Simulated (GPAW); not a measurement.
# The basis that the transmission of a carbon nanotube (3, 3); one C replaced by O needs

Aim: T(E), conductance and thermopower of a carbon nanotube (3, 3); one C replaced by O, and what cheaper settings cost in accuracy.

Method: GPAW LCAO, PAW setups; Landauer transmission from Green's functions with principal layers (ASE), zero bias, in GPAW 26.7.0.

### 1. The starting structure

The cell holds 144 atoms: 143 C and 1 O. Cell: a = 12.068 Å, b = 12.068 Å, c = 29.514 Å, α = 90.0°, β = 90.0°, γ = 90.0°. Regions: left lead, 60 atoms (60 C); channel, 24 atoms (23 C and 1 O); right lead, 60 atoms (60 C). Vacuum lies along a and b. The structure is stacked along c, and the current runs across the ab planes.

### 2. GPAW, szp

The second zeta is dropped, the polarisation orbitals stay.

Input file run.py:

```python
import json
import numpy as np
from ase import Atoms
from ase.transport.calculators import TransportCalculator
from gpaw import GPAW, FermiDirac
from gpaw.lcao.tools import get_lcao_hamiltonian
from scipy.linalg import eigh

# The junction with lead layers at both ends, along the third cell vector
device = Atoms(
    ['C', 'C', 'C', 'C', 'C', 'C', 'C', 'C', 'C', 'C', 'C', 'C', 'C', 'C', 'C', 'C', 'C', 'C', 'C', 'C', 'C', 'C', 'C', 'C', 'C', 'C', 'C', 'C', 'C', 'C', 'C', 'C', 'C', 'C', 'C', 'C', 'C', 'C', 'C', 'C', 'C', 'C', 'C', 'C', 'C', 'C', 'C', 'C', 'C', 'C', 'C', 'C', 'C', 'C', 'C', 'C', 'C', 'C', 'C', 'C', 'C', 'C', 'C', 'C', 'C', 'C', 'C', 'C', 'C', 'O', 'C', 'C', 'C', 'C', 'C', 'C', 'C', 'C', 'C', 'C', 'C', 'C', 'C', 'C', 'C', 'C', 'C', 'C', 'C', 'C', 'C', 'C', 'C', 'C', 'C', 'C', 'C', 'C', 'C', 'C', 'C', 'C', 'C', 'C', 'C', 'C', 'C', 'C', 'C', 'C', 'C', 'C', 'C', 'C', 'C', 'C', 'C', 'C', 'C', 'C', 'C', 'C', 'C', 'C', 'C', 'C', 'C', 'C', 'C', 'C', 'C', 'C', 'C', 'C', 'C', 'C', 'C', 'C', 'C', 'C', 'C', 'C', 'C', 'C'],
    positions=[
        [4.12267, 6.72967, 0.61488],
        [5.01700, 7.79550, 0.61488],
        [5.01700, 4.27250, 0.61488],
        [6.38720, 4.03090, 0.61488],
        [7.59213, 7.34143, 0.61488],
        [8.06800, 6.03400, 0.61488],
        [4.00000, 6.03400, 1.84463],
        [4.47587, 4.72657, 1.84463],
        [5.68080, 8.03710, 1.84463],
        [7.05100, 7.79550, 1.84463],
        [7.05100, 4.27250, 1.84463],
        [7.94534, 5.33833, 1.84463],
        [4.12267, 6.72967, 3.07439],
        [5.01700, 7.79550, 3.07439],
        [5.01700, 4.27250, 3.07439],
        [6.38720, 4.03090, 3.07439],
        [7.59213, 7.34143, 3.07439],
        [8.06800, 6.03400, 3.07439],
        [4.00000, 6.03400, 4.30415],
        [4.47587, 4.72657, 4.30415],
        [5.68080, 8.03710, 4.30415],
        [7.05100, 7.79550, 4.30415],
        [7.05100, 4.27250, 4.30415],
        [7.94534, 5.33833, 4.30415],
        [4.12267, 6.72967, 5.53390],
        [5.01700, 7.79550, 5.53390],
        [5.01700, 4.27250, 5.53390],
        [6.38720, 4.03090, 5.53390],
        [7.59213, 7.34143, 5.53390],
        [8.06800, 6.03400, 5.53390],
[... 108 atom lines left out ...]
        [4.00000, 6.03400, 28.89927],
        [4.47587, 4.72657, 28.89927],
        [5.68080, 8.03710, 28.89927],
        [7.05100, 7.79550, 28.89927],
        [7.05100, 4.27250, 28.89927],
        [7.94534, 5.33833, 28.89927]],
    cell=[[12.068, 0.0, 0.0], [0.0, 12.068, 0.0], [0.0, 0.0, 29.51415]],
    pbc=True)

# One principal layer of the lead: the first 36 atoms of the device
lead = Atoms(
    ['C', 'C', 'C', 'C', 'C', 'C', 'C', 'C', 'C', 'C', 'C', 'C', 'C', 'C', 'C', 'C', 'C', 'C', 'C', 'C', 'C', 'C', 'C', 'C', 'C', 'C', 'C', 'C', 'C', 'C', 'C', 'C', 'C', 'C', 'C', 'C'],
    positions=[
        [4.12267, 6.72967, 0.61488],
        [5.01700, 7.79550, 0.61488],
        [5.01700, 4.27250, 0.61488],
        [6.38720, 4.03090, 0.61488],
        [7.59213, 7.34143, 0.61488],
        [8.06800, 6.03400, 0.61488],
        [4.00000, 6.03400, 1.84463],
        [4.47587, 4.72657, 1.84463],
        [5.68080, 8.03710, 1.84463],
        [7.05100, 7.79550, 1.84463],
        [7.05100, 4.27250, 1.84463],
        [7.94534, 5.33833, 1.84463],
        [4.12267, 6.72967, 3.07439],
        [5.01700, 7.79550, 3.07439],
        [5.01700, 4.27250, 3.07439],
        [6.38720, 4.03090, 3.07439],
        [7.59213, 7.34143, 3.07439],
        [8.06800, 6.03400, 3.07439],
        [4.00000, 6.03400, 4.30415],
        [4.47587, 4.72657, 4.30415],
        [5.68080, 8.03710, 4.30415],
        [7.05100, 7.79550, 4.30415],
        [7.05100, 4.27250, 4.30415],
        [7.94534, 5.33833, 4.30415],
        [4.12267, 6.72967, 5.53390],
        [5.01700, 7.79550, 5.53390],
        [5.01700, 4.27250, 5.53390],
        [6.38720, 4.03090, 5.53390],
        [7.59213, 7.34143, 5.53390],
        [8.06800, 6.03400, 5.53390],
        [4.00000, 6.03400, 6.76366],
        [4.47587, 4.72657, 6.76366],
        [5.68080, 8.03710, 6.76366],
        [7.05100, 7.79550, 6.76366],
        [7.05100, 4.27250, 6.76366],
        [7.94534, 5.33833, 6.76366]],
    cell=[[12.068, 0.0, 0.0], [0.0, 12.068, 0.0], [0.0, 0.0, 7.37854]],
    pbc=True)

settings = dict(mode='lcao', basis='szp(dzp)', xc='PBE', h=0.18,
                occupations=FermiDirac(0.1), maxiter=250,
                mixer=dict(beta=0.1, nmaxold=8, weight=100.0),
                convergence=dict(density=0.0001))
energies = np.arange(-3, 3 + 1e-9, 0.075)
eta = 0.0001
n1, n2 = 1, 1
# k and -k transmit alike, so half of the mesh across the current serves
mesh = [(i, j) for i in range(n1) for j in range(n2) if (i, j) <= (-i % n1, -j % n2)]
weights = np.array([1 if (i, j) == (-i % n1, -j % n2) else 2 for i, j in mesh]) / (n1 * n2)


def ground_state(atoms, size, txt):
    atoms.calc = GPAW(kpts={'size': size, 'gamma': True}, symmetry={'tolerance': 1e-3}, txt=txt, **settings)
    atoms.get_potential_energy()
    return atoms.calc.get_fermi_level()


def blocks(atoms, fermi, points, nz, cells):
    """H - E_F S and S between cell 0 and the cells above it, at each point across the current."""
    kz = np.arange(nz) / nz
    calc = atoms.calc.fixed_density(kpts=[(*k, z) for k in points for z in kz], symmetry='off', txt=None)
    H, S = get_lcao_hamiltonian(calc)
    H = (H - fermi * S).reshape(len(H), len(points), nz, *S.shape[1:])
    S = S.reshape(H.shape[1:])
    phases = [np.exp(-2j * np.pi * kz * R) / nz for R in cells]
    return [(np.einsum('skzij,z->ksij', H, p), np.einsum('kzij,z->kij', S, p)) for p in phases]


def pair(a, b):
    return np.block([[a, b], [b.T.conj(), a]])


def count_channels(h, s, cells, nk=240):
    """Half the number of times that the lead's bands cross each energy, unfolded to its shortest repeat."""
    b = len(h) // cells
    bands = []
    for k in (np.arange(nk + 1) + 0.5) / nk:
        hk, sk = h[:b, :b].copy(), s[:b, :b].copy()
        for R in range(1, cells):
            phase, block = np.exp(2j * np.pi * k * R), slice(R * b, (R + 1) * b)
            hk += h[:b, block] * phase + (h[:b, block] * phase).T.conj()
            sk += s[:b, block] * phase + (s[:b, block] * phase).T.conj()
        w, u = eigh(sk)
        x = u[:, w > 1e-5] / w[w > 1e-5]**0.5  # drop near-dependent combinations
        bands.append(np.r_[eigh(x.T.conj() @ hk @ x, eigvals_only=True), [1e9] * (w <= 1e-5).sum()])
    below = np.array(bands)[:, :, None] < energies
    return (below[1:] != below[:-1]).sum((0, 1)) / 2


fermi_lead = ground_state(lead, (1, 1, 15), 'lead.txt')
fermi_device = ground_state(device, (1, 1, 3), 'device.txt')
T, channels, eigen, tail, misfit, shifts = [], [], [], 0.0, 0.0, []
for first in range(0, len(mesh), 5):
    points = [(i / n1, j / n2) for i, j in mesh[first:first + 5]]
    (H0k, S0k), (H1k, S1k), (H2k, _) = blocks(lead, fermi_lead, points, 5, range(3))
    [(Hk, Sk)] = blocks(device, fermi_device, points, 2, [0])
    tail = max(tail, abs(H2k).max())
    for H0, S0, H1, S1, H, S in zip(H0k, S0k, H1k, S1k, Hk, Sk):
        n = len(S0)
        # Shift the lead onto the potential of the device's first layer
        shift = ((H[:, 0, 0] - H0[:, 0, 0]) / S0[0, 0]).real.mean()
        shifts.append(shift)
        misfit = max(misfit, abs(H[:, :n, :n] - H0 - shift * S0).max())
        Tk, Ck, Ek = [], [], []
        for s in range(len(H)):
            t = s % len(H0)  # a lead without moments serves both spins
            h1, s1 = pair(H0[t] + shift * S0, H1[t] + shift * S1), pair(S0, S1)
            leads = dict(h1=h1, s1=s1, energies=energies, eta=eta, eta1=eta, eta2=eta)
            calc = TransportCalculator(h=H[s], s=S, eigenchannels=3, **leads)
            Tk.append(calc.get_transmission())
            Ek.append(np.sort(calc.eigenchannels_ne, axis=0)[::-1])
            Ck.append(count_channels(h1, s1, 6))
        T.append(Tk)
        channels.append(Ck)
        eigen.append(Ek)
T, channels = np.array(T), np.array(channels)
mean, open_channels = np.einsum('kse,k->se', T, weights), np.einsum('kse,k->se', channels, weights)

print(f'basis functions: device {len(S)}, principal layer {n}')
print(f'Fermi level: lead {fermi_lead:.4f} eV, device {fermi_device:.4f} eV; lead shifted by {np.mean(shifts):.4f} eV')
print(f'largest coupling past the next layer {tail:.2e} eV, largest misfit of the first layer {misfit:.3f} eV')
print('  E-E_F (eV)   ' + 'T (one spin)  channels')
for e, t, c in zip(energies, mean.T, open_channels.T):
    print(f'{e:10.3f}  ', *[f'{x:11.4e}' for x in t], *[f'{x:9.4f}' for x in c])

kT = 8.617333e-5 * 77
fine = np.linspace(energies[0], energies[-1], 4001)
both = np.exp(np.interp(fine, energies, np.log(np.maximum(mean.sum(0) * 2 / len(mean), 1e-30))))
fermi = lambda mu: 1 / (1 + np.exp(np.clip((fine - mu) / kT, -200, 200)))
slope = fermi(0) * (1 - fermi(0)) / kT
G = np.trapezoid(both * slope, fine) / 2
seebeck = -np.trapezoid(both * slope * fine, fine) / (2 * G * 77) * 1e6
print(f'conductance at 77 K: {G:.5g} G0 a cell; thermopower {seebeck:.4g} uV/K')
bias = [0.1, 0.2, 0.5, 1.0, 1.5, 2.0]
current = [38.74 * np.trapezoid(both * (fermi(V / 2) - fermi(-V / 2)), fine) for V in bias]
for V, I in zip(bias, current):
    print(f'current from the zero-bias T(E) at {V} V: {I:.5g} uA')
zero = abs(energies).argmin()
json.dump(dict(energies=energies.tolist(), T=mean.tolist(), channels=open_channels.tolist(), G=G, seebeck=seebeck,
               bias=bias, current=current, tail=tail, misfit=misfit, shift=np.mean(shifts), n_device=len(S), n_lead=n,
               fermi=[fermi_lead, fermi_device], energy=device.get_potential_energy(),
               moments=device.get_magnetic_moments().tolist(), mesh=mesh, weights=weights.tolist(),
               T_k=T[:, :, zero].tolist(), eigen=np.array(eigen[0]).tolist()), open('result.json', 'w'))
```

Started as:

```console
OMP_NUM_THREADS=1 OPENBLAS_NUM_THREADS=1 python run.py
```

What it wrote:

```text
basis functions: device 1296, principal layer 324
Fermi level: lead -2.5857 eV, device -2.5338 eV; lead shifted by -0.0020 eV
largest coupling past the next layer 3.13e-15 eV, largest misfit of the first layer 0.025 eV
  E-E_F (eV)   T (one spin)  [channel counts left out]
    -3.000    3.9954e+00
    -2.925    3.9683e+00
    -2.850    3.9354e+00
    -2.775    3.8937e+00
    -2.700    3.8412e+00
    -2.625    3.7723e+00
    -2.550    3.6781e+00
    -2.475    3.5415e+00
    -2.400    3.3264e+00
    -2.325    2.9354e+00
    -2.250    2.0243e+00
    -2.175    9.9643e-01
    -2.100    9.9297e-01
    -2.025    9.8844e-01
    -1.950    9.8232e-01
    -1.875    9.7364e-01
[...]
2.475    3.6547e+00
     2.550    3.5868e+00
     2.625    3.5049e+00
     2.700    3.4054e+00
     2.775    3.2855e+00
     2.850    3.1458e+00
     2.925    2.9963e+00
     3.000    2.8661e+00
conductance at 77 K: 1.2903 G0 a cell; thermopower -2.737 uV/K
current from the zero-bias T(E) at 0.1 V: 10.041 uA
current from the zero-bias T(E) at 0.2 V: 20.218 uA
current from the zero-bias T(E) at 0.5 V: 51.567 uA
current from the zero-bias T(E) at 1.0 V: 107.13 uA
current from the zero-bias T(E) at 1.5 V: 153.03 uA
current from the zero-bias T(E) at 2.0 V: 232.1 uA
```

The job ended after 24 min (1 thread of Arm Neoverse V1, shared host; peak memory 3 GiB).

This step gave:

```
conductance                                    : 1.290 G₀
thermopower                                    : -2.737 μV/K
largest coupling past the next principal layer : 3.13e-15 eV
largest misfit of the first principal layer    : 0.02523 eV
shift that aligns the lead                     : -0.002023 eV
basis functions of the junction                : 1296
basis functions of a principal layer           : 324
transmission at the Fermi level (one spin)     : 1.288
```

One spin. The transmission, zone mean by energy, zero at the Fermi level:

energy (eV), transmission, zone mean and a bar from the least value:
```
  -3.0000       4.00 ##############################
  -2.7750       3.89 #############################
  -2.4750       3.54 ##########################
  -2.2500       2.02 #############
  -2.0250       0.99 ####
  -1.7250       0.94 ###
  -1.5000       0.55 
  -1.2750       0.97 ####
  -0.9750       1.39 #######
  -0.7500       1.30 ######
  -0.5250       1.12 #####
  -0.2250       1.01 ####
   0.0000       1.29 ######
   0.2250       1.73 ##########
   0.3750       1.89 ############
   0.5250       1.70 ##########
   0.7500       0.71 #
   0.9750       3.66 ###########################
   1.1250       3.96 ##############################
   1.2750       3.88 #############################
   1.5000       3.93 #############################
   1.7250       3.94 ##############################
   2.0250       3.89 #############################
   2.2500       3.80 ############################
   2.4750       3.65 ###########################
   2.7750       3.29 ########################
   3.0000       2.87 ####################
```

Not self-consistent under bias; the bias window is split evenly. The current through one cell, from the zero-bias transmission by bias:

```tsv
bias (V)	current through one cell, from the zero-bias transmission (μA)
0.100	10.0
0.200	20.2
0.500	51.6
1.000	107
1.500	153
2.000	232
```

Transmission of the three most open eigenchannels against energy, zero at the Fermi level:

```tsv
energy (eV)	channel 1	channel 2	channel 3
-3.0000	0.998	0.996	0.973
-2.7750	0.999	0.994	0.962
-2.4750	0.999	0.954	0.898
-2.2500	0.999	0.474	0.395
-2.0250	0.988	1.6e-11	1.3e-11
-1.7250	0.937	0	0
-1.5000	0.553	0	0
-1.2750	0.973	7.1e-10	0
-0.9750	0.979	0.411	0
-0.7500	0.986	0.309	0
-0.5250	0.991	0.126	0
-0.2250	0.995	0.0152	0
0.0000	0.998	0.290	0
0.2250	0.993	0.738	0
0.5250	0.944	0.760	1.0e-10
0.7500	0.703	0.00265	3.2e-6
0.9750	0.997	0.959	0.847
1.2750	0.998	0.992	0.929
1.5000	0.997	0.995	0.959
1.7250	0.996	0.981	0.961
2.0250	0.997	0.965	0.953
2.2500	0.997	0.960	0.948
2.4750	0.997	0.951	0.943
2.7750	0.998	0.937	0.926
3.0000	0.997	0.931	0.878
```

Couplings past the next layer reach 3.1e-15 eV, small enough to drop; the matrix elements of the cell's first layer differ from the bulk lead's by up to 0.025 eV. That layer keeps its own values in the calculation, and only beyond it is the lead taken as perfect.

### 3. GPAW, sz, basis sz(dzp)

One function for each valence shell of the setup, as for a first survey of a large system.

run.py, as its differences from that of step 2:

```diff
@@ -95,3 +95,3 @@
 
-settings = dict(mode='lcao', basis='szp(dzp)', xc='PBE', h=0.18,
+settings = dict(mode='lcao', basis='sz(dzp)', xc='PBE', h=0.18,
                 occupations=FermiDirac(0.1), maxiter=250,
```

What it wrote:

```text
basis functions: device 576, principal layer 144
Fermi level: lead -3.6605 eV, device -3.5833 eV; lead shifted by -0.0041 eV
largest coupling past the next layer 3.93e-15 eV, largest misfit of the first layer 0.030 eV
  E-E_F (eV)   T (one spin)  [channel counts left out]
    -3.000    3.8991e+00
    -2.925    3.8582e+00
    -2.850    3.8078e+00
    -2.775    3.7440e+00
    -2.700    3.6619e+00
    -2.625    3.5529e+00
    -2.550    3.4027e+00
    -2.475    3.1841e+00
    -2.400    2.8485e+00
    -2.325    2.2932e+00
    -2.250    1.3473e+00
    -2.175    9.9640e-01
    -2.100    9.9291e-01
    -2.025    9.8768e-01
    -1.950    9.7936e-01
    -1.875    9.6423e-01
[...]
2.475    3.7323e+00
     2.550    3.6675e+00
     2.625    3.5865e+00
     2.700    3.4860e+00
     2.775    3.3642e+00
     2.850    3.2237e+00
     2.925    3.0769e+00
     3.000    2.9495e+00
conductance at 77 K: 1.0804 G0 a cell; thermopower -1.47 uV/K
current from the zero-bias T(E) at 0.1 V: 8.3927 uA
current from the zero-bias T(E) at 0.2 V: 16.864 uA
current from the zero-bias T(E) at 0.5 V: 43.367 uA
current from the zero-bias T(E) at 1.0 V: 93.112 uA
current from the zero-bias T(E) at 1.5 V: 139.49 uA
current from the zero-bias T(E) at 2.0 V: 182.1 uA
```

It took 4.5 min on 1 thread; peak memory 2.4 GiB.

Numbers from this step:

| Quantity | Value |
| --- | --- |
| conductance | 1.080 G₀ |
| largest coupling past the next principal layer | 3.93e-15 eV |
| largest misfit of the first principal layer | 0.02978 eV |
| shift that aligns the lead | -0.004145 eV |
| basis functions of the junction | 576 |
| basis functions of a principal layer | 144 |
| transmission at the Fermi level (one spin) | 1.079 |

One spin. The transmission, zone mean by energy, zero at the Fermi level:

energy (eV), transmission, zone mean and a bar:
```
    -3.00       3.90 ##############################
    -2.77       3.74 #############################
    -2.55       3.40 ##########################
    -2.40       2.85 #####################
    -2.17       1.00 #####
    -1.95       0.98 #####
    -1.73       0.75 ###
    -1.57       0.99 #####
    -1.35       0.97 #####
    -1.12       1.45 #########
    -0.90       1.40 #########
    -0.75       1.31 ########
    -0.53       1.15 #######
    -0.30       1.01 ######
    -0.07       1.03 ######
     0.00       1.08 ######
     0.07       1.16 #######
     0.30       1.44 #########
     0.45       1.60 ###########
     0.53       1.57 ##########
     0.75       0.92 #####
     0.90       0.90 #####
     1.05       1.13 #######
     1.12       0.34 
     1.35       3.51 ###########################
     1.57       3.84 #############################
     1.73       3.90 ##############################
     1.88       3.92 ##############################
     1.95       3.92 ##############################
     2.17       3.88 ##############################
     2.40       3.78 #############################
     2.55       3.67 ############################
     2.77       3.36 #########################
     3.00       2.95 ######################
```

Not self-consistent under bias; the bias window is split evenly. Current through one cell, from the zero-bias transmission against bias:

```tsv
bias (V)	current through one cell, from the zero-bias transmission (μA)
0.100	8.39
0.200	16.9
0.500	43.4
1.000	93.1
1.500	139
2.000	182
```

Table of transmission of the three most open eigenchannels by energy, zero at the Fermi level:

```tsv
energy (eV)	channel 1	channel 2	channel 3
-3.0000	0.997	0.992	0.963
-2.7750	0.999	0.981	0.946
-2.4750	0.999	0.866	0.823
-2.2500	0.998	0.156	0.142
-2.0250	0.988	7.5e-12	5.7e-12
-1.7250	0.751	0	0
-1.5000	0.997	0	0
-1.2750	0.969	0.389	0
-0.9750	0.987	0.439	0
-0.7500	0.991	0.319	0
-0.5250	0.993	0.152	0
-0.2250	0.995	0.00146	0
0.0000	0.997	0.0821	0
0.2250	0.989	0.353	0
0.5250	0.795	0.775	0
0.7500	0.910	0.00782	3.9e-12
0.9750	0.245	0.238	1.8e-8
1.2750	0.998	0.846	0.750
1.5000	0.998	0.974	0.914
1.7250	0.994	0.990	0.947
2.0250	0.995	0.970	0.960
2.2500	0.997	0.962	0.953
2.4750	0.997	0.956	0.953
2.7750	0.998	0.949	0.936
3.0000	0.998	0.949	0.902
```

At the Fermi level the transmission is 1.08. The current reaches 182 μA at 2 V, close to what the ratio of current to bias at 0.1 V would give.

### 4. RPBE in the szp basis: xc = "RPBE"

Back in the szp basis, the functional changes from PBE to RPBE, to set the spread between functionals beside that between bases.

run.py, as its differences from that of step 3:

```diff
@@ -95,3 +95,3 @@
 
-settings = dict(mode='lcao', basis='sz(dzp)', xc='PBE', h=0.18,
+settings = dict(mode='lcao', basis='szp(dzp)', xc='RPBE', h=0.18,
                 occupations=FermiDirac(0.1), maxiter=250,
```

What it wrote:

```text
basis functions: device 1296, principal layer 324
Fermi level: lead -2.4732 eV, device -2.4226 eV; lead shifted by 0.0015 eV
largest coupling past the next layer 3.14e-15 eV, largest misfit of the first layer 0.030 eV
  E-E_F (eV)   T (one spin)  [channel counts left out]
    -3.000    3.9897e+00
    -2.925    3.9617e+00
    -2.850    3.9272e+00
[...]
2.925    3.0278e+00
     3.000    2.8898e+00
conductance at 77 K: 1.3379 G0 a cell; thermopower -2.725 uV/K
current from the zero-bias T(E) at 0.1 V: 10.348 uA
current from the zero-bias T(E) at 0.2 V: 20.682 uA
current from the zero-bias T(E) at 0.5 V: 52.325 uA
current from the zero-bias T(E) at 1.0 V: 108.02 uA
current from the zero-bias T(E) at 1.5 V: 151.63 uA
current from the zero-bias T(E) at 2.0 V: 227.91 uA
```

Run time: 24 min. Hardware: 1 thread; peak memory 3 GiB.

Numbers from this step:

```
conductance                                    : 1.338 G₀
thermopower                                    : -2.725 μV/K
largest coupling past the next principal layer : 3.14e-15 eV
largest misfit of the first principal layer    : 0.02958 eV
shift that aligns the lead                     : 0.001489 eV
basis functions of the junction                : 1296
basis functions of a principal layer           : 324
transmission at the Fermi level (one spin)     : 1.340
```

The conductance, 1.34 G₀, lies 3.7 % above that of the szp run.

### 5. All levels side by side

Times are for 1 thread of Arm Neoverse V1, shared host. The series side by side:

```tsv
no.	run	conductance (G₀)	time	memory (GiB)
1	szp	1.290	24 min	3.0
2	sz	1.080	4.5 min	2.4
3	szp RPBE	1.338	24 min	3.0
```

[end of part 1 of 2]

[Logs are printed without paths, hosts, clocks, repeated set-up lines and the standing remarks that a program may print on its own settings, such as how far it seeks lower states.]

[Hosts, paths, dates, database ids (printed as entryN), source tags and the programs' standing remarks are cut or masked in the printed files.]
